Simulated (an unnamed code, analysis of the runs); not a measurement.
# Scatterers in a linear Cu chain, part 3 of 4

Wanted: T(E), conductance and thermopower of the chain with each of a few defects.

unnamed code; DFT PBE, plane waves, PAW; relaxation of a chain's period (the session's first sound run).

So far, conductance of the junction (G₀): step 5 (the open system, spin collinear) 0.986. Also conductance of the lead as this run defines it (G₀): step 3 (bands of the perfect wire) 1.10.

## Step 6: Landauer integrals

This step: Landauer integrals over the computed T(E), interpolated linearly between its energies (analysis of the runs above).

Conductance and thermopower are moments of T(E) over the thermal window; sliding the window along E stands for a gate that leaves T(E) rigid.

Numbers from this step:

```
conductance at 300 K, interpolated from T(E) : 0.9867 G₀
thermopower at 300 K                         : 1.306 μV/K
Lorenz number over L0                        : 0.9990
spin polarisation of the transmission        : -1.442 %
```

T(E) held rigid; rough near sharp steps of T(E). Table of conductance at 300 K by shift of the leads' level:

```csv
shift of the leads' level (eV),conductance at 300 K (G₀)
-1.6,1.10
-1.4,1.44
-1.2,1.67
-1.0,1.44
-0.8,1.26
-0.6,1.12
-0.4,1.06
-0.2,1.04
0.0,0.987
0.2,0.896
0.4,0.988
0.6,0.990
0.8,0.992
1.0,0.994
1.2,0.995
1.4,0.997
1.6,0.999
```

T(E) held rigid; rough near sharp steps of T(E). Table of thermopower at 300 K by shift of the leads' level:

shift of the leads' level (eV), thermopower at 300 K (μV/K) and a bar from the least value:
```
    -1.65      -15.7 
    -1.55       -9.3 ########
    -1.40      -11.4 #####
    -1.30       -4.1 ##############
    -1.20       -0.9 #################
    -1.10        9.8 ##############################
    -0.95        4.0 #######################
    -0.85        5.9 #########################
    -0.75        4.6 ########################
    -0.65        3.5 #######################
    -0.50        2.2 #####################
    -0.40        1.3 ####################
    -0.30        0.6 ###################
    -0.15        1.5 ####################
    -0.05        2.3 #####################
     0.05        2.4 #####################
     0.15        6.5 ##########################
     0.30       -1.8 ################
     0.40       -0.1 ##################
     0.50       -0.1 ##################
     0.65       -0.1 ##################
     0.75       -0.1 ##################
     0.85       -0.1 ##################
     0.95       -0.1 ##################
     1.10       -0.1 ##################
     1.20       -0.1 ##################
     1.30       -0.1 ##################
     1.40       -0.1 ##################
     1.55        0.0 ##################
     1.65        0.0 ##################
```

The two levels move by half the bias each and T(E) is held rigid. Current from the zero-bias T(E) against bias:

```csv
bias (V),current from the zero-bias T(E) (μA)
0.000,0
0.100,7.65
0.200,15.3
0.300,22.8
0.400,30.2
0.500,37.9
0.600,45.7
0.700,53.6
0.800,61.5
0.900,69.4
1.000,77.4
1.100,85.5
1.200,93.6
1.300,102
1.400,110
1.500,119
1.600,127
1.700,136
1.800,145
1.900,154
2.000,164
```

By hand, Mott's formula: S = −(π²k²T/3e) d ln T/dE, and π²k²T/3e = 7.33 μV/K × eV at 300 K. The computed T is 2.00 at -0.075 eV and 1.97 at +0.065 eV (both spins added), so d ln T/dE ≈ -0.120 per eV and S ≈ 0.881 μV/K, against 1.31 from the integrals.

The thermopower is 1.31 μV/K. The Lorenz ratio is 1.00, where the Wiedemann-Franz law gives 1. Moving the level by up to 0.1 eV either way gives 1.3 to 7.1 μV/K.

## Step 7: Relaxing the junction, spin none

This step: DFT PBE, plane waves, PAW; relaxation of a junction in a chain, ends held (unnamed code).

System of this step: linear Cu chain, two Cu replaced by Cd, 2 periods apart. The cell holds 13 atoms: 11 Cu and 2 Cd. Its edges and angles: a = 7.500 Å, b = 7.500 Å, c = 30.365 Å, α = 90.0°, β = 90.0°, γ = 90.0°. Regions: held atoms, 8 atoms (8 Cu); free atoms, 5 atoms (3 Cu and 2 Cd). Vacuum lies along a and b. The structure's axis is c.

5 atoms at the defect are free to relax, while 8 stay where the perfect chain has them, so that the ends still repeat as a lead.

input.yaml reads:

```yaml
crystal:
  lattice:
    - [7.5, 0.0, 0.0]
    - [0.0, 7.5, 0.0]
    - [0.0, 0.0, 30.3649504612]
  atoms:
    - { symbol: Cu, position: [0.5, 0.5, 0.0] }
    - { symbol: Cu, position: [0.5, 0.5, 0.075828698] }
    - { symbol: Cu, position: [0.5, 0.5, 0.151657396] }
    - { symbol: Cu, position: [0.5, 0.5, 0.227486093] }
    - { symbol: Cu, position: [0.5, 0.5, 0.303314791] }
    - { symbol: Cd, position: [0.5, 0.5, 0.382700221] }
    - { symbol: Cu, position: [0.5, 0.5, 0.462085651] }
    - { symbol: Cd, position: [0.5, 0.5, 0.541471081] }
    - { symbol: Cu, position: [0.5, 0.5, 0.620856511] }
    - { symbol: Cu, position: [0.5, 0.5, 0.696685209] }
    - { symbol: Cu, position: [0.5, 0.5, 0.772513907] }
    - { symbol: Cu, position: [0.5, 0.5, 0.848342604] }
    - { symbol: Cu, position: [0.5, 0.5, 0.924171302] }
kpoints:
  mp_grid: { grid: [1, 1, 2] }
scf:
  occupations: { method: fermi_dirac, width: 0.05 }
hamiltonian:
  xc: pbe
relax:
  constraints: [{ sites: [0, 1, 2, 3, 9, 10, 11, 12] }]
  f_tol: 0.03
  max_steps: 40
```

Run with:

```console
$ dft run input.yaml --threads 4 --pin off --max-ram 8192MiB --backend cpu --events-out ev --progress --plain --runs-dir out
```

Numbers of over 12 decimals in the logs are rounded to 6 here.

The log of the run:

```text
[...]
Crystal: 13 atoms, lattice volume = 1708.028 Å³
Basis set: ecut = 420 eV, 33429 PW (Γ), exchange–correlation on 108×108×432 points (8 copies of the dense FFT grid, shifted against one another)
Bands: 150, of which v1, the nominal top of the filled ones, is band 125 counted from 1 (124 counted from 0)
Symmetry: 16 space group operations
[...]
k-points: 2
[...]
SCF iter   1: F=—  HF=-89363.526367 eV  |F-HF|=—  |Δ(HF+E_count)|=         —  Δρ=4.93e-3  dr2=1.28e0  ethr=1.77e-3  ⟨swp⟩=8.5  Hψ=1367  notcnv=0
[...]
SCF iter  11: F=-89363.502140 eV  HF=-89363.502154 eV  |F-HF|=1.42e-5  |Δ(HF+E_count)|=   2.11e-7  Δρ=2.91e-5  dr2=1.76e-5  ethr=9.04e-9  ⟨swp⟩=3.0  Hψ=963  notcnv=0
SCF 1 converged in 11 iterations: F = -89363.502140 eV  dr2 = 1.76e-5
[...]
relax step   1: F+E_penalty+E_count = -89363.50214016 eV  Δ(F+E_penalty+E_count) = +0.000e0 eV  max|allowed force component| = 5.263e-1 eV/Å  Δτ_max = 0.0000 Å  (11 SCF iters, dr2 threshold 2.25e-5 eV, accepted)
[...]
SCF iter   7: F=-89363.534784 eV  HF=-89363.534793 eV  |F-HF|=9.09e-6  |Δ(HF+E_count)|=   2.09e-6  Δρ=2.27e-5  dr2=1.09e-5  ethr=6.95e-9  ⟨swp⟩=3.5  Hψ=773  notcnv=0
SCF 2 converged in 7 iterations: F = -89363.534784 eV  dr2 = 1.09e-5
relax step   2: F+E_penalty+E_count = -89363.53478413 eV  Δ(F+E_penalty+E_count) = -3.264e-2 eV  max|allowed force component| = 2.764e-1 eV/Å  Δτ_max = 0.0345 Å  (7 SCF iters, dr2 threshold 1.73e-5 eV, accepted)
SCF iter   1: F=—  HF=-89363.543984 eV  |F-HF|=—  |Δ(HF+E_count)|=         —  Δρ=4.24e-4  dr2=2.41e-3  ethr=8.95e-6  ⟨swp⟩=4.5  Hψ=800  notcnv=0  defer=37
[...]
SCF iter   8: F=-89363.543099 eV  HF=-89363.543100 eV  |F-HF|=1.57e-6  |Δ(HF+E_count)|=   6.96e-7  Δρ=1.02e-5  dr2=2.05e-6  ethr=1.92e-9  ⟨swp⟩=4.0  Hψ=762  notcnv=0
SCF 3 converged in 8 iterations: F = -89363.543099 eV  dr2 = 2.05e-6
relax step   3: F+E_penalty+E_count = -89363.54309890 eV  Δ(F+E_penalty+E_count) = -8.315e-3 eV  max|allowed force component| = 1.244e-2 eV/Å  Δτ_max = 0.0302 Å  (8 SCF iters, dr2 threshold 4.77e-6 eV, accepted)
[...]
SCF iter   7: F=-89363.543101 eV  HF=-89363.543101 eV  |F-HF|=2.92e-8  |Δ(HF+E_count)|=   1.15e-9  Δρ=1.37e-6  dr2=3.58e-8  ethr=4.02e-11  ⟨swp⟩=4.0  Hψ=837  notcnv=0
SCF 4 converged in 7 iterations: F = -89363.543101 eV  dr2 = 3.58e-8
relax step   4: F+E_penalty+E_count = -89363.54310069 eV  Δ(F+E_penalty+E_count) = -1.790e-6 eV  max|allowed force component| = 1.250e-2 eV/Å  Δτ_max = 0.0000 Å  (7 SCF iters, accepted)
SCF converged after 7 iterations
Free energy (F): -89363.543101 eV
[...]
Internal energy: -89363.429869 eV  (E = F + TS)
E sigma→0 (E₀):  -89363.486485 eV
Entropy (-TS):   -0.113231 eV (-8.710 meV/atom)
Fermi energy:    -2.736152 eV
[...]
--- Forces (eV/Å), atoms counted from 1 ---
  atom   1  Cu     0.00000000     0.00000000    -0.00699365
  atom   2  Cu     0.00000000     0.00000000     0.00163183
  atom   3  Cu     0.00000000     0.00000000    -0.03677683
  atom   4  Cu    -0.00000000    -0.00000000    -0.42515637
  atom   5  Cu    -0.00000000     0.00000000     0.01249925
  atom   6  Cd     0.00000000     0.00000000     0.00395015
  atom   7  Cu    -0.00000000     0.00000000     0.00000000
  atom   8  Cd     0.00000000     0.00000000    -0.00395015
  atom   9  Cu     0.00000000     0.00000000    -0.01249925
  atom  10  Cu    -0.00000000    -0.00000000     0.42515637
  atom  11  Cu     0.00000000    -0.00000000     0.03677683
  atom  12  Cu     0.00000000     0.00000000    -0.00163183
  atom  13  Cu     0.00000000     0.00000000     0.00699365
  max |Σ_I F_I| component: 6.25e-17 eV/Å
--- Relaxed structure (4 steps of the walk, 4 accepted, 0 SCFs on fresh bases) ---
  F+E_penalty+E_count = -89363.54310069 eV   max|allowed force component| = 1.250e-2 eV/Å
  atoms:
    - { symbol: Cu, position: [0.5, 0.5, 7.692307795011016e-11] }
    - { symbol: Cu, position: [0.5, 0.5, 0.075829] }
    - { symbol: Cu, position: [0.5, 0.5, 0.151657] }
    - { symbol: Cu, position: [0.5, 0.5, 0.227486] }
    - { symbol: Cu, position: [0.5, 0.5, 0.301184] }
    - { symbol: Cd, position: [0.5, 0.5, 0.381298] }
    - { symbol: Cu, position: [0.5, 0.5, 0.462086] }
    - { symbol: Cd, position: [0.5, 0.5, 0.542874] }
    - { symbol: Cu, position: [0.5, 0.5, 0.622987] }
    - { symbol: Cu, position: [0.5, 0.5, 0.696685] }
    - { symbol: Cu, position: [0.5, 0.5, 0.772514] }
    - { symbol: Cu, position: [0.5, 0.5, 0.848343] }
    - { symbol: Cu, position: [0.5, 0.5, 0.924171] }
```

Wall time 16 s (4 threads of Intel Xeon 6975P-C (Granite Rapids), shared host); peak memory 2.6 GiB; 61 s of CPU time.

The steps of the relaxation:

```csv
step,energy less that of the first step (eV),largest force component (eV/Å)
1,0.0000,0.5263
2,-0.0326,0.2764
3,-0.0410,0.0124
4,-0.0410,0.0125
```

The run keeps the 16 symmetry operations that it works with, so distortions that break them were not tested.

The atoms that moved most (Å):

```csv
atom,dx,dy,dz,length
Cu9,0.000,0.000,0.065,0.065
Cu5,0.000,0.000,-0.065,0.065
Cd8,0.000,0.000,0.043,0.043
Cd6,0.000,0.000,-0.043,0.043
```

The relaxed structure:

```cif
data_structure
_symmetry_space_group_name_H-M 'P 1'
_symmetry_Int_Tables_number 1
_cell_length_a 7.5000
_cell_length_b 7.5000
_cell_length_c 30.3650
_cell_angle_alpha 90.000
_cell_angle_beta 90.000
_cell_angle_gamma 90.000
_cell_volume 1708.03
loop_
_atom_site_label
_atom_site_type_symbol
_atom_site_fract_x
_atom_site_fract_y
_atom_site_fract_z
_atom_site_occupancy
Cu1 Cu 0.50000 0.50000 0.00000 1
Cu2 Cu 0.50000 0.50000 0.07583 1
Cu3 Cu 0.50000 0.50000 0.15166 1
Cu4 Cu 0.50000 0.50000 0.22749 1
Cu5 Cu 0.50000 0.50000 0.30118 1
Cd6 Cd 0.50000 0.50000 0.38130 1
Cu7 Cu 0.50000 0.50000 0.46209 1
Cd8 Cd 0.50000 0.50000 0.54287 1
Cu9 Cu 0.50000 0.50000 0.62299 1
Cu10 Cu 0.50000 0.50000 0.69669 1
Cu11 Cu 0.50000 0.50000 0.77251 1
Cu12 Cu 0.50000 0.50000 0.84834 1
Cu13 Cu 0.50000 0.50000 0.92417 1
```

This step gave:

```yaml
energy_at_zero_smearing: -89363.4865 eV
```

The largest force component on a free atom ends at 0.012 eV/Å, under the limit of 0.03. The first Cd ends nearest to Cu at 2.43 Å and Cu at 2.45 Å.

## Step 8: Transmission between the leads, spin none

This step: DFT PBE, plane waves, PAW; transmission of a junction in a chain (unnamed code).

The transmission is computed for this geometry, without spin, unlike the transmission run before.

input.yaml reads:

```yaml
crystal:
  lattice:
    - [7.5, 0.0, 0.0]
    - [0.0, 7.5, 0.0]
    - [0.0, 0.0, 30.3649504612]
  atoms:
    - { symbol: Cu, position: [0.5, 0.5, 1.0e-10] }
    - { symbol: Cu, position: [0.5, 0.5, 0.0758286981] }
    - { symbol: Cu, position: [0.5, 0.5, 0.1516573956] }
    - { symbol: Cu, position: [0.5, 0.5, 0.2274860931] }
    - { symbol: Cu, position: [0.5, 0.5, 0.3011840775] }
    - { symbol: Cd, position: [0.5, 0.5, 0.3812975234] }
    - { symbol: Cu, position: [0.5, 0.5, 0.4620856511] }
    - { symbol: Cd, position: [0.5, 0.5, 0.5428737787] }
    - { symbol: Cu, position: [0.5, 0.5, 0.6229872247] }
    - { symbol: Cu, position: [0.5, 0.5, 0.6966852091] }
    - { symbol: Cu, position: [0.5, 0.5, 0.7725139066] }
    - { symbol: Cu, position: [0.5, 0.5, 0.8483426041] }
    - { symbol: Cu, position: [0.5, 0.5, 0.9241713021] }
kpoints:
  mp_grid: { grid: [1, 1, 4] }
scf:
  occupations: { method: fermi_dirac, width: 0.05 }
hamiltonian:
  xc: pbe
output:
  transmission:
    e_range: [-2, 2]
    de: 0.035
    kmesh: [1, 1]
    reduced_basis: true
    leads: [[12, 0]]
  dos: { projected: true, e_range: [-4, 3] }
  write_potential: true
  write_density: true
  volumetric_format: npy
```

The log of the run:

```text
[...]
Crystal: 13 atoms, lattice volume = 1708.028 Å³
Basis set: ecut = 420 eV, 33429 PW (Γ)
Bands: 150, of which v1, the nominal top of the filled ones, is band 125 counted from 1 (124 counted from 0)
Symmetry: 16 space group operations
[...]
k-points: 3 of 4
[...]
SCF iter   1: F=—  HF=-89363.550406 eV  |F-HF|=—  |Δ(HF+E_count)|=         —  Δρ=3.82e-3  dr2=8.91e-1  ethr=1.77e-3  ⟨swp⟩=8.0  Hψ=1995  notcnv=0  defer=6
[...]
SCF iter  16: F=-89363.554633 eV  HF=-89363.554633 eV  |F-HF|=1.54e-9  |Δ(HF+E_count)|=   2.95e-8  Δρ=1.48e-6  dr2=3.56e-8  ethr=4.02e-11  ⟨swp⟩=13.7  Hψ=1546  notcnv=0
SCF 1 converged in 16 iterations: F = -89363.554633 eV  dr2 = 3.56e-8
[...]
transmission: 38 of 228 steps passed
transmission: 76 of 228 steps passed
[...]
transmission: 228 of 228 steps passed
[...]
SCF converged after 16 iterations
Free energy (F): -89363.554633 eV
[...]
Internal energy: -89363.438571 eV  (E = F + TS)
E sigma→0 (E₀):  -89363.496602 eV
Entropy (-TS):   -0.116063 eV (-8.928 meV/atom)
Fermi energy:    -2.800343 eV
[...]
--- Band table (eV) ---
  k-point 0: bands = [... 121 lower, -2.9644, -2.9187, -2.9187, -2.6711, -2.6639, -1.3232, -1.2135, -0.6453, ... 21 higher]
  k-point 1: bands = [... 121 lower, -2.9644, -2.9191, -2.9191, -2.9027, -2.3778, -1.6704, -0.8572, -0.6451, ... 21 higher]
  k-point 2: bands = [... 121 lower, -3.0421, -2.9644, -2.9196, -2.9196, -2.0454, -2.0379, -0.6450, -0.6450, ... 21 higher]
--- Transmission ---
  basis      : 497 plane waves across, 38 finite elements along
  points     : 1, standing for a mesh of 1 x 1
[...]
filled         : 45.3 meV over the level at which it is neutral
    channels       : 1.000000e0 a spin
[...]
junction   : crystal 0 to crystal 0, -0.45 to 27.61 Å
    transmission   : 9.971007e-1 a spin
    error estimate : 4.581198e-5 a spin from the reduction of the transverse basis, at the most 8.641290e-4 at -0.775000 eV
    conductance    : 1.3734e14 S/m² at 300 K (1.3930e14 on every other energy)
[...]
resistance     : 6.2185e-4 Ω µm² beyond half of each lead's own
```

It took 33 s on 4 threads; peak memory 3.5 GiB.

This step gave:

```yaml
energy_at_zero_smearing: -89363.4966 eV
transmission_at_the_energy_nearest_the_fermi_level_one_spin: 0.9971
step_of_the_lead_s_hamiltonian: 7.9 meV
conductance_of_the_junction: 0.9971 G₀
```

The transmission, one spin by energy, zero at the Fermi level:

```csv
energy (eV),"transmission, one spin"
-2.00,0.929
-1.90,0.915
-1.79,0.905
-1.69,1.11
-1.58,1.01
-1.48,2.46
-1.37,0.933
-1.23,0.0112
-1.12,0.0137
-1.02,0.987
-0.92,0.945
-0.81,0.953
-0.70,0.975
-0.60,0.989
-0.49,0.994
-0.39,0.995
-0.28,0.996
-0.18,0.999
-0.07,0.995
-0.01,0.997
0.07,0.999
0.17,1.000
0.28,1.000
0.38,1.000
0.48,1.000
0.59,1
0.69,1.000
0.80,1.000
0.91,0.998
1.01,0.996
1.11,0.993
1.22,0.987
1.36,0.976
1.47,0.965
1.57,0.950
1.68,0.933
1.78,0.912
1.89,0.888
1.99,0.861
```

Open channels of the lead, one spin against energy, zero at the Fermi level:

```csv
energy (eV),"open channels of the lead, one spin"
-2.000,1
-1.790,1
-1.615,3
-1.405,3
-1.195,3
-0.985,4
-0.810,6
-0.600,6
-0.390,4
-0.215,4
-0.005,1
0.205,1
0.415,1
0.590,1
0.800,1
1.010,1
1.185,1
1.395,1
1.605,1
1.815,1
```

Projected DOS an atom over height of the atomic layer and energy from the Fermi level. Layers: Cu Cu Cu Cu Cu Cd Cu Cd Cu Cu Cu Cu Cu (hydrogen named only where alone); broadened by a Gaussian of 0.15 eV, since few k-points sample the long cell.

Ten even steps from '0' (0.0 states/eV) to '9' (16.9 states/eV), each cell a mean:
```
0000000000000
0000000000000
0000000000000
0000000000000
0000000000000
0000000000000
2222000002222
4344100014434
6656300036566
4444701074444
2121406041212
1111209021111
1112204022111
0001000001000
0000000000000
0000000000000
0000000000000
0000000000000
0000000000000
0000000000000
0000000000000
0000000000000
```
Columns: height of the atomic layer (Å) from 2.8e-9 to 28.1; rows upwards: energy from the Fermi level (eV) from -3.98 to 1.47.

The conductance is 0.997 G₀, with 1 channel a spin open in the lead. The lead's Hamiltonian steps by 7.9 meV, which the program lets pass, though it counts in the error estimate.

## Step 9: Landauer integrals

This step: Landauer integrals over the computed T(E), interpolated linearly between its energies (analysis of the runs above).

This step gave:

```
conductance at 300 K, interpolated from T(E) : 0.9971 G₀
thermopower at 300 K                         : -0.1699 μV/K
Lorenz number over L0                        : 0.9995
```

T(E) held rigid; rough near sharp steps of T(E). The conductance at 300 K by shift of the leads' level:

```csv
shift of the leads' level (eV),conductance at 300 K (G₀)
-1.6,1.06
-1.4,1.10
-1.2,0.0413
-1.0,0.914
-0.8,0.956
-0.6,0.988
-0.4,0.995
-0.2,0.998
0.0,0.997
0.2,1.000
0.4,1.000
0.6,1.000
0.8,0.999
1.0,0.996
1.2,0.988
1.4,0.972
1.6,0.945
```

T(E) held rigid; rough near sharp steps of T(E). Table of thermopower at 300 K by shift of the leads' level:

shift of the leads' level (eV), thermopower at 300 K (μV/K) and a bar from the least value:
```
    -1.65         -4 #################
    -1.55        -31 ##############
    -1.45         29 ####################
    -1.40         50 #######################
    -1.30        124 ##############################
    -1.20         89 ##########################
    -1.10       -174 
    -1.05        -71 ##########
    -0.95         -3 #################
    -0.85         -1 #################
    -0.75         -1 #################
    -0.65         -1 #################
    -0.60         -1 #################
    -0.50          0 #################
    -0.40          0 #################
    -0.30          0 #################
    -0.20          0 #################
    -0.15          0 ##################
    -0.05          0 #################
     0.05          0 #################
     0.15          0 #################
     0.20          0 #################
     0.30          0 #################
     0.40          0 #################
     0.50          0 #################
     0.60          0 #################
     0.65          0 #################
     0.75          0 #################
     0.85          0 #################
     0.95          0 ##################
     1.05          0 ##################
     1.10          0 ##################
     1.20          0 ##################
     1.30          1 ##################
     1.40          1 ##################
     1.45          1 ##################
     1.55          1 ##################
     1.65          1 ##################
```

The two levels move by half the bias each and T(E) is held rigid. The current from the zero-bias T(E) by bias:

```csv
bias (V),current from the zero-bias T(E) (μA)
0.000,0
0.100,7.73
0.200,15.5
0.300,23.2
0.400,30.9
0.500,38.7
0.600,46.4
0.700,54.1
0.800,61.8
0.900,69.6
1.000,77.3
1.100,85.0
1.200,92.7
1.300,100
1.400,108
1.500,116
1.600,123
1.700,131
1.800,138
1.900,146
2.000,153
```

The thermopower is -0.170 μV/K. The Lorenz ratio is 1.00, where the Wiedemann-Franz law gives 1. Moving the level by up to 0.1 eV either way gives -0.17 to 0.11 μV/K.

[end of part 3 of 4]

[Logs are printed without paths, hosts, clocks, repeated set-up lines and the standing remarks that a program may print on its own settings, such as how far it seeks lower states.]

[Hosts, paths, dates, database ids (printed as entryN), source tags and the programs' standing remarks are cut or masked in the printed files.]
